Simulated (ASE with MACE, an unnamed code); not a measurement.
# A vacancy of Ru at several sites of (10-13) twin boundary in hcp Ru with 13 % Mo, 0 of 9 solute atoms at the boundaries (70 atoms), part 3 of 3

Aim: make a vacancy of Ru at several sites of (10-13) twin boundary in hcp Ru with 13 % Mo, 0 of 9 solute atoms at the boundaries (70 atoms), relax each, and compare their energies.

unnamed code; Kohn-Sham DFT, PBE, PAW (set soft_2), plane waves.

The cell: 61 Ru and 9 Mo. The cell is under 6 Å thick along one periodic direction.

So far. Step 8 (Vacancy of Ru, site Ru67): The relaxation converged after 5 steps, 0.296 eV below its start, with a largest force component of 0.029 eV/Å.

## Step 9: Vacancy of Ru, site Ru14

The site has 12 bonded neighbours (Mo3Ru9) at 2.71 Å on average, in the lower grain. 

File input.yaml:

```yaml
crystal:
  lattice:
    - [9.23556, 0.0, 0.0]
    - [2.4124, 4.88741, 0.0]
    - [0.0, 0.0, 22.29655]
  atoms:
    [... atom lines 1 to 10 left out ...]
    - { symbol: Mo, position: [0.45787, 0.40559, 0.27984] }
    - { symbol: Mo, position: [0.16191, 0.12331, 0.32537] }
    - { symbol: Ru, position: [0.7055, 0.46846, 0.33948] }
    - { symbol: Ru, position: [0.95024, 0.03583, 0.39577] }
    - { symbol: Ru, position: [0.65638, 0.25794, 0.44164] }
    - { symbol: Ru, position: [0.19305, 0.10562, 0.44295] }
    - { symbol: Ru, position: [0.89233, 0.33125, 0.49956] }
    [... atom lines 18 to 69 left out ...]
kpoints:
  mp_grid: { grid: [2, 3, 1] }
hamiltonian:
  xc: pbe
scf:
  occupations: { method: fermi_dirac, width: 0.1 }
output:
  forces: true
  eigenvalues: true
relax:
  f_tol: 0.05
  max_steps: 90
```

Run with:

```console
dft run input.yaml --threads 6 --pin off --max-ram 102400MiB --backend cuda --events-out ev --progress --plain --runs-dir out
```

Numbers of over 12 decimals in the logs are rounded to 6 here.

The program printed:

```text
[...]
GPU FFT provider: cuFFT
GPU libraries: cuBLAS 13.8.2, cuFFT 12.4.0, cuSOLVER 12.3.4
Crystal: 69 atoms, lattice volume = 1006.421 Å³
Basis set: ecut = 420 eV, 19611 PW (Γ), exchange–correlation on 128×80×300 points (8 copies of the dense FFT grid, shifted against one another)
Bands: 652, of which v1, the nominal top of the filled ones, is band 543 counted from 1 (542 counted from 0)
Symmetry: 1 space group operations
[...]
k-points: 4 of 6 (time reversal used)
[...]
GPU buffer pool allocated for 384000 grid points (all kernels)
[...]
SCF iter   1: F=—  HF=-397316.486456 eV  |F-HF|=—  |Δ(HF+E_count)|=         —  Δρ=1.12e-2  dr2=5.58e0  ethr=1.77e-3  ⟨swp⟩=5.0  Hψ=8297  notcnv=0  defer=4
[...]
SCF iter   5: F=—  HF=-397316.435670 eV  |F-HF|=—  |Δ(HF+E_count)|=   1.09e-4  Δρ=7.44e-5  dr2=3.47e-4  ethr=4.02e-7  ⟨swp⟩=2.0  Hψ=4361  notcnv=0  defer=4
SCF iter   6: F=-397316.435633 eV  HF=-397316.435654 eV  |F-HF|=2.14e-5  |Δ(HF+E_count)|=   1.63e-5  Δρ=2.76e-5  dr2=2.62e-5  ethr=5.76e-9  ⟨swp⟩=7.0  Hψ=10592  notcnv=0
SCF 1 converged in 6 iterations: F = -397316.435633 eV  dr2 = 2.62e-5
[...]
relax step   1: F+E_penalty+E_count = -397316.43563251 eV  Δ(F+E_penalty+E_count) = +0.000e0 eV  max|allowed force component| = 7.234e-1 eV/Å  Δτ_max = 0.0000 Å  (6 SCF iters, dr2 threshold 6.25e-5 eV, accepted)
[...]
relax step   2: F+E_penalty+E_count = -397316.62286429 eV  Δ(F+E_penalty+E_count) = -1.872e-1 eV  max|allowed force component| = 5.270e-1 eV/Å  Δτ_max = 0.1256 Å  (6 SCF iters, dr2 threshold 3.27e-5 eV, accepted)
[...]
relax step   3: F+E_penalty+E_count = -397316.68974127 eV  Δ(F+E_penalty+E_count) = -6.688e-2 eV  max|allowed force component| = 3.015e-1 eV/Å  Δτ_max = 0.0407 Å  (6 SCF iters, dr2 threshold 1.74e-5 eV, accepted)
[...]
relax step   4: F+E_penalty+E_count = -397316.70658215 eV  Δ(F+E_penalty+E_count) = -1.684e-2 eV  max|allowed force component| = 8.093e-2 eV/Å  Δτ_max = 0.0442 Å  (6 SCF iters, dr2 threshold 2.97e-5 eV, accepted)
[...]
relax step   5: F+E_penalty+E_count = -397316.70794620 eV  Δ(F+E_penalty+E_count) = -1.364e-3 eV  max|allowed force component| = 3.866e-2 eV/Å  Δτ_max = 0.0047 Å  (6 SCF iters, accepted)
SCF converged after 6 iterations
Free energy (F): -397316.707946 eV
[...]
Internal energy: -397314.633538 eV  (E = F + TS)
E sigma→0 (E₀):  -397315.670742 eV
Entropy (-TS):   -2.074408 eV (-30.064 meV/atom)
Fermi energy:    21.664532 eV
[...]
Σ components = -397316.707946   (vs F -397316.707946, Δ=0.00e0)
--- Forces (eV/Å), atoms counted from 1 ---
  atom   1  Ru     0.00182841     0.00007609     0.00390769
  atom   2  Ru     0.00050234    -0.00037971     0.00674209
  atom   3  Ru     0.00230327    -0.00000178     0.00144647
  atom   4  Ru    -0.00006582     0.00028484     0.00124373
[...]
atom  69  Ru     0.00338549    -0.00060628     0.00226358
  max |Σ_I F_I| component: 1.65e-5 eV/Å
--- Band table (eV) ---
[...]
--- Relaxed structure (5 steps of the walk, 5 accepted, 0 SCFs on fresh bases) ---
  F+E_penalty+E_count = -397316.70794620 eV   max|allowed force component| = 3.866e-2 eV/Å
  atoms:
    - { symbol: Ru, position: [0.256489, 0.057070, 0.998352] }
    - { symbol: Ru, position: [0.940610, 0.295492, 0.052209] }
    - { symbol: Ru, position: [0.486872, 0.135102, 0.057912] }
    - { symbol: Ru, position: [0.189875, 0.357069, 0.099173] }
[...]
- { symbol: Ru, position: [0.195597, 0.603862, 0.556142] }
```

Wall time 17 s (1 × NVIDIA H100 80GB HBM3 with 6 threads of AMD EPYC 7R13 (Zen 3), shared host); peak memory 1.6 GiB.

That memory is the host's; the program planned 21 GiB on the GPU.

The relaxation converged after 5 steps, 0.272 eV below its start, with a largest force component of 0.039 eV/Å.

## Step 10: Vacancy of Ru, site Ru35

The site has 11 bonded neighbours (Ru11) at 2.67 Å on average, in the upper grain. 

Input and log are left out; they have the form of those shown for this kind of step.

It took 14 s on 1 × NVIDIA H100 80GB HBM3 with 6 threads of AMD EPYC 7R13 (Zen 3), shared host; peak memory 1.6 GiB; 32 s of CPU time.

That memory is the host's; the program planned 21 GiB on the GPU.

The relaxation converged after 4 steps, 0.227 eV below its start, with a largest force component of 0.040 eV/Å.

The surroundings of the place of the removed atom, after relaxation: 10 atoms, nearest first, with positions taken from that point. Atoms keep their numbers of the cell before the removal, where the removed atom was number 35.

| atom | x | y | z | distance (Å) | bonds |
| --- | --- | --- | --- | --- | --- |
| Ru17 | -0.05 | 0.02 | -2.44 | 2.44 | 10 |
| Ru30 | -0.22 | 0.14 | 2.52 | 2.54 | 11 |
| Ru32 | 2.15 | 0.41 | 1.30 | 2.54 | 11 |
| Ru67 | 0.96 | -1.96 | 1.34 | 2.56 | 11 |
| Ru33 | -2.37 | -0.31 | 1.01 | 2.59 | 11 |
| Ru68 | -1.22 | 2.10 | 1.03 | 2.64 | 11 |
| Ru19 | 2.36 | 0.36 | -1.29 | 2.71 | 11 |
| Ru54 | 1.15 | -2.10 | -1.28 | 2.72 | 11 |
| Ru70 | 1.22 | 2.43 | -0.01 | 2.72 | 9 |
| Ru70 | -1.19 | -2.45 | -0.01 | 2.73 | 9 |

The column of bonds counts only the pairs Ru-Ru within 3.18 Å, Ru-Mo within 3.18 Å, Mo-Mo within 3.18 Å; other neighbours, such as metal atoms beside each other in a compound, aren't counted, and periodic images can show an atom twice.

The largest move is 0.14 Å, by Ru17.

## Step 11: Vacancy of Ru, site Ru47

The site has 12 bonded neighbours (Mo4Ru8) at 2.71 Å on average, in the lower grain. 

Input and log are left out; they have the form of those shown for this kind of step.

It took 14 s on 1 × NVIDIA H100 80GB HBM3 with 6 threads of AMD EPYC 7R13 (Zen 3), shared host; peak memory 1.6 GiB; 35 s of CPU time.

That memory is the host's; the program planned 21 GiB on the GPU.

The relaxation converged after 4 steps, 0.209 eV below its start, with a largest force component of 0.040 eV/Å.

## Step 12: Vacancy of Ru, site Ru57

The site has 12 bonded neighbours (Ru12) at 2.70 Å on average, in the upper grain. 

Input and log are left out; they have the form of those shown for this kind of step.

Elapsed: 22 s, on 1 × NVIDIA H100 80GB HBM3 with 6 threads of AMD EPYC 7R13 (Zen 3), shared host; peak memory 1.6 GiB.

That memory is the host's; the program planned 21 GiB on the GPU.

The relaxation converged after 7 steps, 0.214 eV below its start, with a largest force component of 0.027 eV/Å.

The surroundings of the place of the removed atom, after relaxation: 12 atoms, nearest first, with positions taken from that point. Atoms keep their numbers of the cell before the removal, where the removed atom was number 57.

| atom | x | y | z | distance (Å) | bonds |
| --- | --- | --- | --- | --- | --- |
| Ru55 | -2.28 | -0.27 | 1.06 | 2.53 | 8 |
| Ru25 | -0.97 | 1.94 | -1.50 | 2.64 | 11 |
| Ru20 | -1.17 | 2.09 | 1.09 | 2.64 | 8 |
| Ru1 | 1.06 | 0.97 | 2.22 | 2.64 | 11 |
| Ru36 | -0.12 | -1.43 | 2.23 | 2.65 | 11 |
| Ru59 | 2.36 | 0.31 | -1.21 | 2.67 | 11 |
| Ru60 | -2.17 | -0.41 | -1.52 | 2.68 | 11 |
| Ru62 | 0.18 | -0.12 | -2.68 | 2.69 | 11 |
| Ru24 | 1.20 | -2.08 | -1.23 | 2.69 | 11 |
| Ru22 | -1.22 | -2.41 | 0.03 | 2.70 | 10 |
| Ru22 | 1.19 | 2.48 | 0.03 | 2.75 | 10 |
| Ru56 | 2.30 | -1.14 | 1.00 | 2.75 | 9 |

The column of bonds counts only the pairs Ru-Ru within 3.18 Å, Ru-Mo within 3.18 Å, Mo-Mo within 3.18 Å; other neighbours, such as metal atoms beside each other in a compound, aren't counted, and periodic images can show an atom twice.

The largest move is 0.15 Å, by Ru55.

## Step 13: Vacancy of Ru, site Ru5

The site has 11 bonded neighbours (Mo2Ru9) at 2.69 Å on average, in the lower grain. 

input.yaml, the sections that differ from step 9:

```yaml
crystal:
  lattice:
    - [9.23556, 0.0, 0.0]
    - [2.4124, 4.88741, 0.0]
    - [0.0, 0.0, 22.29655]
  atoms:
    [... atom lines 1 to 1 left out ...]
    - { symbol: Ru, position: [0.94246, 0.2932, 0.05172] }
    - { symbol: Ru, position: [0.48959, 0.13207, 0.05724] }
    - { symbol: Ru, position: [0.19298, 0.35458, 0.09866] }
    - { symbol: Ru, position: [0.43171, 0.426, 0.15689] }
    - { symbol: Mo, position: [0.97712, 0.26594, 0.16812] }
    - { symbol: Ru, position: [0.68021, 0.48768, 0.21348] }
    - { symbol: Ru, position: [0.22045, 0.33441, 0.22214] }
    [... atom lines 9 to 69 left out ...]
# kpoints, hamiltonian, scf, output, relax: as in step 9
```

The program printed:

```text
[...]
GPU FFT provider: cuFFT
GPU libraries: cuBLAS 13.8.2, cuFFT 12.4.0, cuSOLVER 12.3.4
Crystal: 69 atoms, lattice volume = 1006.421 Å³
Basis set: ecut = 420 eV, 19611 PW (Γ), exchange–correlation on 128×80×300 points (8 copies of the dense FFT grid, shifted against one another)
Bands: 652, of which v1, the nominal top of the filled ones, is band 543 counted from 1 (542 counted from 0)
Symmetry: 1 space group operations
[...]
k-points: 4 of 6 (time reversal used)
[...]
GPU buffer pool allocated for 384000 grid points (all kernels)
[...]
SCF iter   1: F=—  HF=-397316.697341 eV  |F-HF|=—  |Δ(HF+E_count)|=         —  Δρ=1.37e-2  dr2=2.93e1  ethr=1.77e-3  ⟨swp⟩=5.0  Hψ=8398  notcnv=0  defer=2
[...]
SCF iter   5: F=—  HF=-397316.497588 eV  |F-HF|=—  |Δ(HF+E_count)|=   3.09e-3  Δρ=1.03e-4  dr2=9.30e-4  ethr=1.94e-6  ⟨swp⟩=2.0  Hψ=3419  notcnv=0  defer=3
SCF iter   6: F=-397316.497511 eV  HF=-397316.497549 eV  |F-HF|=3.83e-5  |Δ(HF+E_count)|=   3.84e-5  Δρ=4.42e-5  dr2=5.74e-5  ethr=5.76e-9  ⟨swp⟩=7.2  Hψ=10670  notcnv=0
SCF 1 converged in 6 iterations: F = -397316.497511 eV  dr2 = 5.74e-5
[...]
relax step   1: F+E_penalty+E_count = -397316.49751095 eV  Δ(F+E_penalty+E_count) = +0.000e0 eV  max|allowed force component| = 5.489e-1 eV/Å  Δτ_max = 0.0000 Å  (6 SCF iters, dr2 threshold 6.25e-5 eV, accepted)
[...]
relax step   2: F+E_penalty+E_count = -397316.63480092 eV  Δ(F+E_penalty+E_count) = -1.373e-1 eV  max|allowed force component| = 2.986e-1 eV/Å  Δτ_max = 0.0821 Å  (6 SCF iters, dr2 threshold 1.88e-5 eV, accepted)
[...]
relax step   3: F+E_penalty+E_count = -397316.68244312 eV  Δ(F+E_penalty+E_count) = -4.764e-2 eV  max|allowed force component| = 1.262e-1 eV/Å  Δτ_max = 0.0246 Å  (6 SCF iters, dr2 threshold 5.57e-6 eV, accepted)
[...]
relax step   4: F+E_penalty+E_count = -397316.67533129 eV  Δ(F+E_penalty+E_count) = +7.112e-3 eV  max|allowed force component| = 1.955e-1 eV/Å  Δτ_max = 0.0582 Å  (6 SCF iters, dr2 threshold 2.84e-6 eV, rejected (line search))
[...]
relax step   5: F+E_penalty+E_count = -397316.68987723 eV  Δ(F+E_penalty+E_count) = -7.434e-3 eV  max|allowed force component| = 1.563e-2 eV/Å  Δτ_max = 0.0265 Å  (7 SCF iters, accepted)
SCF converged after 7 iterations
Free energy (F): -397316.689877 eV
[...]
Internal energy: -397314.589177 eV  (E = F + TS)
E sigma→0 (E₀):  -397315.639527 eV
Entropy (-TS):   -2.100701 eV (-30.445 meV/atom)
Fermi energy:    21.671282 eV
[...]
Σ components = -397316.689877   (vs F -397316.689877, Δ=0.00e0)
--- Forces (eV/Å), atoms counted from 1 ---
  atom   1  Ru    -0.00103510     0.00414017    -0.00358789
  atom   2  Ru    -0.00968293     0.00583696    -0.00862316
  atom   3  Ru    -0.00506686    -0.00304560    -0.00331325
  atom   4  Ru     0.01562721    -0.01158138    -0.00502860
[...]
atom  69  Ru    -0.00200340     0.00232076     0.00452124
  max |Σ_I F_I| component: 1.55e-5 eV/Å
--- Band table (eV) ---
[...]
--- Relaxed structure (5 steps of the walk, 4 accepted, 0 SCFs on fresh bases) ---
  F+E_penalty+E_count = -397316.68987723 eV   max|allowed force component| = 1.563e-2 eV/Å
  atoms:
    - { symbol: Ru, position: [0.259989, 0.052779, 1.000403] }
    - { symbol: Ru, position: [0.938358, 0.283397, 0.053070] }
    - { symbol: Ru, position: [0.488874, 0.135400, 0.057805] }
    - { symbol: Ru, position: [0.186800, 0.361197, 0.098633] }
[...]
- { symbol: Ru, position: [0.194179, 0.605164, 0.557728] }
```

Elapsed: 16 s, on 1 × NVIDIA H100 80GB HBM3 with 6 threads; peak memory 1.6 GiB; 39 s of CPU time.

That memory is the host's; the program planned 21 GiB on the GPU.

The relaxation converged after 5 steps, 0.192 eV below its start, with a largest force component of 0.016 eV/Å.

## Step 14: The sites compared

All these cells hold the same atoms, so their energies can be compared with no chemical potential.

| site | neighbours | mean distance (Å) | atoms within 6 Å | region | distance to the other part (Å; 6 means 6 or more) | energy over the best site (eV) | before relaxation (eV) | gain on relaxing (eV) |
| --- | --- | --- | --- | --- | --- | --- | --- | --- |
| Ru37 | MoRu8 | 2.65 | 58 | lower grain | 2.3 | 0.00 | 0.00 | 0.23 |
| Ru35 | Ru11 | 2.67 | 60 | upper grain | 2.6 | 0.30 | 0.29 | 0.23 |
| Ru47 | Mo4Ru8 | 2.71 | 57 | lower grain | 5.2 | 0.71 | 0.68 | 0.21 |
| Ru14 | Mo3Ru9 | 2.71 | 58 | lower grain | 4.5 | 0.76 | 0.80 | 0.27 |
| Ru5 | Mo2Ru9 | 2.69 | 57 | lower grain | 4.3 | 0.78 | 0.74 | 0.19 |
| Ru67 | MoRu11 | 2.69 | 58 | upper grain | 2.6 | 0.86 | 0.92 | 0.30 |
| Ru61 | Mo4Ru8 | 2.72 | 54 | upper grain | 6.0 | 0.88 | 0.77 | 0.12 |
| Ru66 | Mo2Ru10 | 2.71 | 56 | upper grain | 3.9 | 0.95 | 0.88 | 0.16 |
| Ru57 | Ru12 | 2.70 | 53 | upper grain | 2.7 | 1.07 | 1.05 | 0.21 |

Neighbours are those of the relaxed host within 3.18 Å (Ru-Ru), 3.18 Å (Ru-Mo); other pairs aren't counted.

## Step 15: Findings

The cheapest site is Ru37 (9 neighbours, MoRu8, in the lower grain); the dearest, Ru57 (12 neighbours, Ru12, in the upper grain), costs 1.1 eV more. Over 9 sites the energy shows no clear trend with the distance to the other part. Relaxation gains 0.12 to 0.30 eV and leaves the best site the same.

Caveats: Defects are neutral and interact with their images. Only 9 of the 61 Ru sites were tried; unless symmetry makes the others alike to these, a cheaper one may exist. The host structure and its lattice constant were typed by rule, without a check against the phase diagram.

The DFT runs together took 3 min of wall time.

[Logs are printed without paths, hosts, clocks, repeated set-up lines and the standing remarks that a program may print on its own settings, such as how far it seeks lower states.]

[Hosts, paths, dates, database ids (printed as entryN), source tags and the programs' standing remarks are cut or masked in the printed files.]
